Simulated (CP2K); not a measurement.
## Near-edge X-ray absorption of 2-acetylthiazole by TDDFT

Aim: the absorption lines of gas-phase 2-acetylthiazole (C K edge), atom by atom, and how they depend on functional, basis and the core-level correction.

Main program and level: CP2K 2026.2; linear-response TDDFT with core-valence separation, all-electron GAPW.

### 1. The starting structure

Bond lengths: C1–C2 1.511 Å, C2–O3 1.233 Å, C2–C4 1.456 Å, C4–N5 1.320 Å, N5–C6 1.382 Å, C6–C7 1.378 Å, C4–S8 1.716 Å, C7–S8 1.714 Å, C1–H9 1.094 Å, C1–H10 1.094 Å, C1–H11 1.093 Å, C6–H12 1.084 Å, C7–H13 1.081 Å. Angles: C1–C2–O3 119.7°, C1–C2–C4 115.6°, O3–C2–C4 124.7°, C2–C1–H9 109.5°, C2–C1–H10 110.0°, C2–C1–H11 110.0°, H9–C1–H10 108.4°, H9–C1–H11 108.4°, H10–C1–H11 110.3°, C2–C4–N5 123.4°, C2–C4–S8 120.9°, N5–C4–S8 115.7°, C4–N5–C6 109.5°, N5–C6–C7 115.6°.

### 2. Relaxing the start structure

The start structure is a rough guess, built from the bonding pattern.

Input file run.inp:

```
&GLOBAL
  PROJECT mol
  RUN_TYPE GEO_OPT
  PRINT_LEVEL LOW
  PREFERRED_DIAG_LIBRARY SCALAPACK
&END GLOBAL
&MOTION
  &GEO_OPT
    OPTIMIZER BFGS
    MAX_ITER 60
    MAX_FORCE 6.0E-4
    MAX_DR 6.0E-3
    RMS_DR 3.0E-3
  &END GEO_OPT
&END MOTION
&FORCE_EVAL
  &DFT
    BASIS_SET_FILE_NAME BASIS_MOLOPT_UZH
    POTENTIAL_FILE_NAME POTENTIAL_UZH
    CHARGE 0
    &MGRID
      CUTOFF 320
      REL_CUTOFF 40
    &END MGRID
    &SCF
      EPS_SCF 1.0E-6
      MAX_SCF 60
    &END SCF
    &XC
      &XC_FUNCTIONAL PBE
      &END XC_FUNCTIONAL
    &END XC
  &END DFT
  &SUBSYS
    &CELL
      ABC 14 14 14
      PERIODIC XYZ
    &END CELL
    &TOPOLOGY
      &CENTER_COORDINATES
      &END CENTER_COORDINATES
    &END TOPOLOGY
    &COORD
      C    -2.208800    0.366700    0.383600
      C    -1.207600   -0.763700    0.426200
      O    -1.574500   -1.893800    0.757300
      C     0.156300   -0.409700    0.059000
      N     0.521000    0.809500   -0.291600
      C     1.872500    0.820700   -0.579200
      C     2.520100   -0.388000   -0.444500
      S     1.404600   -1.587700    0.060200
      H    -3.195000   -0.006600    0.675500
      H    -1.915600    1.153800    1.083900
      H    -2.277400    0.768700   -0.631000
      H     2.341900    1.747900   -0.886400
      H     3.562500   -0.617800   -0.612800
    &END COORD
    &KIND C
      BASIS_SET TZV2P-MOLOPT-PBE-GTH-q4
      POTENTIAL GTH-PBE-q4
    &END KIND
    &KIND O
      BASIS_SET TZV2P-MOLOPT-PBE-GTH-q6
      POTENTIAL GTH-PBE-q6
    &END KIND
    &KIND N
      BASIS_SET TZV2P-MOLOPT-PBE-GTH-q5
      POTENTIAL GTH-PBE-q5
    &END KIND
    &KIND S
      BASIS_SET TZV2P-MOLOPT-PBE-GTH-q6
      POTENTIAL GTH-PBE-q6
    &END KIND
    &KIND H
      BASIS_SET TZV2P-MOLOPT-PBE-GTH-q1
      POTENTIAL GTH-PBE-q1
    &END KIND
  &END SUBSYS
&END FORCE_EVAL
```

Run with:

```sh
> OMP_NUM_THREADS=2 cp2k.psmp -i run.inp -o run.out
```

Numbers of over 12 decimals in the logs are rounded to 6 here.

Log:

```text
 [... set-up and first SCF ...]
    23 DIIS/Diag.  0.52E-06    1.8     0.00000095       -67.5728747455 -2.33E-12
  *** SCF run converged in    23 steps ***
  Electronic density on regular grids:        -41.9999999937        0.0000000063
  Core density on regular grids:               41.9999999970       -0.0000000030
  Total charge density on r-space grids:        0.0000000033
  Total charge density g-space grids:           0.0000000033
  Overlap energy of the core charge distribution:               2.49483e-06
[...]
Total charge density on r-space grids:        0.0000000179
  Total charge density g-space grids:           0.0000000179
  Overlap energy of the core charge distribution:               2.27904e-06
  Self energy of the core charge distribution:               -164.252213
  Core Hamiltonian energy:                                     47.709169
  Hartree energy:                                              67.669916
  Exchange-correlation energy:                                -18.702931
  Total energy:                                               -67.576057
 ENERGY| Total FORCE_EVAL ( QS ) energy [hartree]            -67.576057
```

Run time: 12 min. Hardware: 2 threads of Arm Neoverse V1, shared host; peak memory 1.6 GiB; 20 min of CPU time.

The optimisation converged. Bond lengths (Å): C1–C2 1.509, C2–O3 1.233, C2–C4 1.482, C4–N5 1.320, C4–S8 1.744, N5–C6 1.366, C6–C7 1.382, C7–S8 1.708, C–H 1.086 to 1.099.

### 3. C K edge, PBEh(45%), aug-cc-pVDZ

One atom of each bonding pattern is excited: C1 (bonded to C and 3 H), C2 (bonded to 2 C and O), C4 (bonded to C, N and S), C6 (bonded to C, N and H) and C7 (bonded to C, S and H).

Input file run.inp:

```
&GLOBAL
  PROJECT mol
  RUN_TYPE ENERGY
  PRINT_LEVEL LOW
  PREFERRED_DIAG_LIBRARY SCALAPACK
&END GLOBAL
&FORCE_EVAL
  &DFT
    BASIS_SET_FILE_NAME EMSL_BASIS_SETS
    POTENTIAL_FILE_NAME POTENTIAL
    AUTO_BASIS RI_XAS MEDIUM
    CHARGE 0
    &MGRID
      CUTOFF 300
      REL_CUTOFF 50
      NGRIDS 5
    &END MGRID
    &QS
      METHOD GAPW
    &END QS
    &POISSON
      PERIODIC NONE
      PSOLVER WAVELET
    &END POISSON
    &SCF
      SCF_GUESS ATOMIC
      EPS_SCF 1.0E-07
      MAX_SCF 60
    &END SCF
    &XC
      &XC_FUNCTIONAL
        &HYB_GGA_XC_PBEH
          _BETA 0.45
        &END HYB_GGA_XC_PBEH
      &END XC_FUNCTIONAL
      &HF
        FRACTION 0.45
        &MEMORY
          MAX_MEMORY 4800
        &END MEMORY
      &END HF
    &END XC
    &XAS_TDP
      &DONOR_STATES
        DEFINE_EXCITED BY_INDEX
        ATOM_LIST 1 2 4 6 7
        STATE_TYPES 1s 1s 1s 1s 1s
        N_SEARCH 12
        LOCALIZE
      &END DONOR_STATES
      TAMM_DANCOFF T
      N_EXCITED 30
      GRID C 150 200
      &KERNEL
        RI_REGION 3
        &XC_FUNCTIONAL
          &HYB_GGA_XC_PBEH
            _BETA 0.45
          &END HYB_GGA_XC_PBEH
        &END XC_FUNCTIONAL
        &EXACT_EXCHANGE
          FRACTION 0.45
        &END EXACT_EXCHANGE
      &END KERNEL
    &END XAS_TDP
    &LOCALIZE
    &END LOCALIZE
  &END DFT
  &SUBSYS
    &CELL
      ABC 15 15 15
      PERIODIC NONE
    &END CELL
    &TOPOLOGY
      &CENTER_COORDINATES
      &END CENTER_COORDINATES
    &END TOPOLOGY
    &COORD
      C    -2.262330    0.352724    0.396735
      C    -1.223789   -0.740543    0.449516
      O    -1.471790   -1.895556    0.801202
      C     0.156871   -0.373609    0.056929
      N     0.551152    0.821722   -0.339982
      C     1.888124    0.814844   -0.620141
      C     2.523936   -0.398161   -0.436145
      S     1.415939   -1.579254    0.106875
      H    -3.234277   -0.055335    0.689391
      H    -1.976293    1.176547    1.065912
      H    -2.311428    0.783224   -0.613027
      H     2.371950    1.727752   -0.962089
      H     3.571937   -0.634354   -0.595178
    &END COORD
    &KIND C
      BASIS_SET aug-cc-pVDZ
      POTENTIAL ALL
    &END KIND
    &KIND O
      BASIS_SET aug-cc-pVDZ
      POTENTIAL ALL
    &END KIND
    &KIND N
      BASIS_SET aug-cc-pVDZ
      POTENTIAL ALL
    &END KIND
    &KIND S
      BASIS_SET aug-cc-pVDZ
      POTENTIAL ALL
    &END KIND
    &KIND H
      BASIS_SET aug-cc-pVDZ
      POTENTIAL ALL
    &END KIND
  &END SUBSYS
&END FORCE_EVAL
```

Log:

```text
[banner, memory and clock lines left out]
 [... set-up lines ...]
 [... banner ...]
 TOTAL NUMBERS AND MAXIMUM NUMBERS
  Total number of            - Atomic kinds:                                   5
                             - Atoms:                                         13
                             - Shell sets:                                    89
                             - Shells:                                        99
                             - Primitive Cartesian functions:                178
                             - Cartesian basis functions:                    249
                             - Spherical basis functions:                    233
  Maximum angular momentum of the orbital basis functions:                     2
 SCF PARAMETERS         Density guess:                                    ATOMIC
                        max_scf:                                              60
                        max_scf_history:                                       0
                        max_diis:                                              4
                        eps_scf:                                        1.00E-07
                        eps_scf_history:                                0.00E+00
                        eps_diis:                                       1.00E-01
                        eps_eigval:                                     1.00E-05
                        level_shift [a.u.]:                             0.000000
                        Mixing method:                           DIRECT_P_MIXING
                        No outer SCF
 Extrapolation method: initial_guess
 Number of electrons:                                                         66
 Number of occupied orbitals:                                                 33
 Number of molecular orbitals:                                                33
 Number of orbital functions:                                                233
 Number of independent orbital functions:                                    233
 SCF WAVEFUNCTION OPTIMIZATION
  Step     Update method      Time    Convergence         Total energy    Change
     1 P_Mix/Diag. 0.40E+00   36.2     0.86444541      -723.6003838378 -7.24E+02
     2 P_Mix/Diag. 0.40E+00    5.8     0.53204294      -722.3986921903  1.20E+00
     3 P_Mix/Diag. 0.40E+00    5.8     0.33522755      -721.8502196261  5.48E-01
     4 P_Mix/Diag. 0.40E+00    5.7     0.21454323      -721.5855002560  2.65E-01
     5 P_Mix/Diag. 0.40E+00    5.8     0.13812595      -721.4505823969  1.35E-01
     6 P_Mix/Diag. 0.40E+00    5.8     0.08919303      -721.3785348633  7.20E-02
     7 DIIS/Diag.  0.31E-02    5.7     0.06582881      -721.3386393062  3.99E-02
     8 DIIS/Diag.  0.94E-03    5.7     0.00123851      -721.2839018569  5.47E-02
     9 DIIS/Diag.  0.13E-02    5.6     0.00270608      -721.2838963233  5.53E-06
    10 DIIS/Diag.  0.44E-03    5.7     0.00101600      -721.2839058587 -9.54E-06
    11 DIIS/Diag.  0.10E-03    5.8     0.00012326      -721.2839070817 -1.22E-06
    12 DIIS/Diag.  0.18E-04    5.8     0.00003216      -721.2839071105 -2.88E-08
    13 DIIS/Diag.  0.15E-04    5.6     0.00001979      -721.2839071120 -1.52E-09
    14 DIIS/Diag.  0.64E-05    5.8     0.00000684      -721.2839071124 -4.09E-10
    15 DIIS/Diag.  0.38E-05    5.9     0.00000452      -721.2839071125 -5.79E-11
    16 DIIS/Diag.  0.19E-05    5.8     0.00000091      -721.2839071125 -1.36E-11
    17 DIIS/Diag.  0.79E-06    5.9     0.00000054      -721.2839071125 -3.18E-12
    18 DIIS/Diag.  0.34E-06    5.6     0.00000018      -721.2839071125 -1.36E-12
    19 DIIS/Diag.  0.15E-06    5.8     0.00000023      -721.2839071125  2.27E-13
    20 DIIS/Diag.  0.14E-06    5.5     0.00000008      -721.2839071125 -1.14E-13
  *** SCF run converged in    20 steps ***
  Electronic density on regular grids:        -46.0513627932       19.9486372068
  Core density on regular grids:               66.0000000000       -0.0000000000
  Hard and soft densities (Lebedev):         -273.7685743345     -253.8199369097
  Total Rho_soft + Rho1_hard - Rho1_soft      -66.0000002181
  Total charge density (r-space):              -0.0000002181
  Total Rho_soft + Rho0_soft (g-space):        -0.0000001293
  Overlap energy of the core charge distribution:               8.03638e-06
  Self energy of the core charge distribution:               -445.269292
  Core Hamiltonian energy:                                   -276.720753
  Hartree energy:                                             145.665902
  Exchange-correlation energy:                                -13.080436
  Hartree-Fock Exchange energy:                               -30.369359
  GAPW| Exc from hard and soft atomic rho1:                   -26.221307
  GAPW| local Eh = 1 center integrals:                        -75.288670
  Total energy:                                              -721.283907
  !===========================================================================!
  !                              XAS TDP                                      !
  !    Starting TDDFPT driven X-rays absorption spectroscopy calculations     !
  !===========================================================================!
  # Create and initialize the XAS_TDP environment
 LOCALIZE| The spread relative to a set of orbitals is computed
[...]
[... set-up lines ...]
  XAS_TDP| Exact Exchange Kernel: Yes
  EXACT_EXCHANGE| Scale: 0.450
  EXACT_EXCHANGE| Potential : Coulomb
  EXACT_EXCHANGE| EPS_SCREENING: 1.0E-08
  XAS_TDP| Overlap matrix occupation:  1.00
  # Localizing core orbitals for better identification
    Spread Functional     sum_in -w_i ln(|z_in|^2)    sum_in w_i(1-|z_in|^2)
                          sum_in w_i(1-|z_in|^2)/n
    Initial Spread (Berry) :                 1.7575324178        1.7543143014
                                             0.1461928585
    Localization by iterative Jacobi rotation
    Localization  for spin   1 converged in   4025 iterations
    Spread Functional     sum_in -w_i ln(|z_in|^2)    sum_in w_i(1-|z_in|^2)
                          sum_in w_i(1-|z_in|^2)/n
    Total Spread (Berry) :                   1.4234639059        1.4217023331
                                             0.1184751944
  # Diagonalize localized MOs wrt the KS matrix in the subspace of each excited
    atom for better donor state identification.
  # Assign the relevant subset of the   12  lowest energy MOs to excited atoms
                    Associated    Associated        Distance to   MO spread (Ang^2)
  Spin  MO index    atom index     atom kind    MO center (Ang)   -w_i ln(|z_ij|^2)
     1         4             2             C          8.797E-05           2.755E-02
     1         5             4             C          4.864E-05           2.756E-02
     1         6             7             C          3.348E-05           2.756E-02
     1         7             6             C          6.737E-05           2.757E-02
     1         8             1             C          1.637E-05           2.757E-02
  # Integrating the xc kernel on the atomic grids ...
      Excited atom, natoms in RI_REGION:
                 1                    8
                 2                    9
                 4                   10
                 6                    7
                 7                    7
  # Computing the RI 3-center Coulomb integrals ...
  # Computing the RI 3-center Exchange integrals for batch    1(/   3) of 2 atoms of kind: C
  # Start of calculations for donor state of type 1s for atom   4 of kind C
    The following localized MO(s) have been associated with the donor state(s)
    based on the overlap with the components of a minimal STO basis:
                                             Spin   MO index     overlap(sum)
                                                1          5          0.99035
    The next best overlap for spin 1 is 0.00000 for MO with index    1
    Mulliken population analysis retricted to the associated MO(s) yields:
                                                  Spin  MO index     charge
                                                     1         5      0.990
    Calculations done:
    First singlet XAS excitation energy (eV):                281.804643
  # Start of calculations for donor state of type 1s for atom   6 of kind C
    The following localized MO(s) have been associated with the donor state(s)
    based on the overlap with the components of a minimal STO basis:
                                             Spin   MO index     overlap(sum)
                                                1          7          0.98984
    The next best overlap for spin 1 is 0.00000 for MO with index    1
    Mulliken population analysis retricted to the associated MO(s) yields:
                                                  Spin  MO index     charge
                                                     1         7      0.989
    Calculations done:
    First singlet XAS excitation energy (eV):                282.324735
  # Computing the RI 3-center Exchange integrals for batch    2(/   3) of 1 atoms of kind: C
  # Start of calculations for donor state of type 1s for atom   7 of kind C
    The following localized MO(s) have been associated with the donor state(s)
    based on the overlap with the components of a minimal STO basis:
                                             Spin   MO index     overlap(sum)
                                                1          6          0.98646
    The next best overlap for spin 1 is 0.00000 for MO with index    1
    Mulliken population analysis retricted to the associated MO(s) yields:
                                                  Spin  MO index     charge
                                                     1         6      0.986
    Calculations done:
    First singlet XAS excitation energy (eV):                281.491731
  # Computing the RI 3-center Exchange integrals for batch    3(/   3) of 2 atoms of kind: C
  # Start of calculations for donor state of type 1s for atom   1 of kind C
    The following localized MO(s) have been associated with the donor state(s)
    based on the overlap with the components of a minimal STO basis:
                                             Spin   MO index     overlap(sum)
                                                1          8          0.99008
    The next best overlap for spin 1 is 0.00000 for MO with index    1
    Mulliken population analysis retricted to the associated MO(s) yields:
                                                  Spin  MO index     charge
                                                     1         8      0.990
    Calculations done:
    First singlet XAS excitation energy (eV):                281.814513
  # Start of calculations for donor state of type 1s for atom   2 of kind C
    The following localized MO(s) have been associated with the donor state(s)
    based on the overlap with the components of a minimal STO basis:
                                             Spin   MO index     overlap(sum)
                                                1          4          0.99187
    The next best overlap for spin 1 is 0.00000 for MO with index    1
    Mulliken population analysis retricted to the associated MO(s) yields:
                                                  Spin  MO index     charge
                                                     1         4      0.992
    Calculations done:
    First singlet XAS excitation energy (eV):                281.784609
  !===========================================================================!
  !     End of TDDFPT driven X-rays absorption spectroscopy calculations      !
  !===========================================================================!
 ENERGY| Total FORCE_EVAL ( QS ) energy [hartree]           -721.283907
```

The job ended after 2.9 min (2 threads; peak memory 3.3 GiB; 5.2 min of CPU time).

233 basis functions. The leading line of an atom is its first one with 35 % of the strongest within 2.5 eV of its lowest line over the strength cut. The first lines with a strength over 0.0015, states within 0.01 eV together:

```csv
atom,energy (eV),states,"strength, one atom"
C1 (bonded to C and 3 H),284.13,1,0.0049
,284.60,1,0.0137
,284.92,1,0.0195
,285.19,1,0.0080
,285.41,1,0.0039
,285.57,1,0.0016
,285.69,1,0.0037
C2 (bonded to 2 C and O),281.79,1,0.0615
,286.44,1,0.0134
,287.81,1,0.0020
,288.32,1,0.0031
,288.40,1,0.0023
,289.01,1,0.0039
,289.10,1,0.0020
"C4 (bonded to C, N and S)",281.81,1,0.0388
,285.05,1,0.0424
,285.48,1,0.0189
,286.43,1,0.0029
,287.68,1,0.0029
,288.63,1,0.0032
,288.92,1,0.0031
"C6 (bonded to C, N and H)",282.32,1,0.0441
,283.14,1,0.0135
,285.31,1,0.0117
,285.74,1,0.0081
,286.32,1,0.0025
,286.56,1,0.0027
,286.74,1,0.0025
"C7 (bonded to C, S and H)",281.49,1,0.0476
,284.68,1,0.0302
,284.71,1,0.0054
,285.30,1,0.0164
,286.31,1,0.0029
,286.42,1,0.0045
,286.89,1,0.0021
```

On this uncorrected scale the thresholds (GW2X ionisation energy less its shift, from the run below) lie at C1 286.1, C2 289.0, C4 288.2, C6 287.4 and C7 287.5 eV; lines above them are discretised continuum.

Broadened with Gaussians of full width 0.5 eV, alike atoms added (oscillator strength per eV; rows of zeros left out):

```csv
E (eV),sum,C1,C2,C4
281.00,0.006,0.000,0.000,0.000
281.25,0.054,0.000,0.005,0.002
281.50,0.162,0.000,0.047,0.026
281.75,0.229,0.000,0.113,0.070
282.00,0.148,0.000,0.069,0.048
282.25,0.097,0.000,0.011,0.008
282.50,0.060,0.000,0.000,0.000
282.75,0.016,0.000,0.000,0.000
283.00,0.021,0.000,0.000,0.000
283.25,0.022,0.000,0.000,0.000
283.50,0.006,0.000,0.000,0.000
283.75,0.002,0.002,0.000,0.000
284.00,0.008,0.008,0.000,0.000
284.25,0.024,0.015,0.000,0.000
284.50,0.080,0.031,0.000,0.003
284.75,0.143,0.049,0.000,0.029
285.00,0.171,0.049,0.000,0.080
285.25,0.158,0.033,0.000,0.072
285.50,0.107,0.021,0.000,0.044
285.75,0.053,0.015,0.000,0.016
286.00,0.033,0.015,0.003,0.002
286.25,0.054,0.014,0.017,0.004
286.50,0.078,0.024,0.024,0.006
286.75,0.064,0.033,0.009,0.003
287.00,0.039,0.021,0.001,0.002
287.25,0.052,0.040,0.001,0.003
287.50,0.075,0.057,0.003,0.007
287.75,0.072,0.038,0.005,0.008
288.00,0.060,0.015,0.006,0.004
288.25,0.054,0.006,0.012,0.004
288.50,0.045,0.004,0.011,0.007
288.75,0.037,0.003,0.008,0.010
289.00,0.039,0.006,0.011,0.008
```

(Part 1 of 3 ends here.)

[Banner, clock and machine lines of the logs are left out without a mark of their own.]

[Logs are printed without paths, hosts, clocks, repeated set-up lines and the standing remarks that a program may print on its own settings, such as how far it seeks lower states.]

[Hosts, paths, dates, database ids (printed as entryN), source tags and the programs' standing remarks are cut or masked in the printed files.]
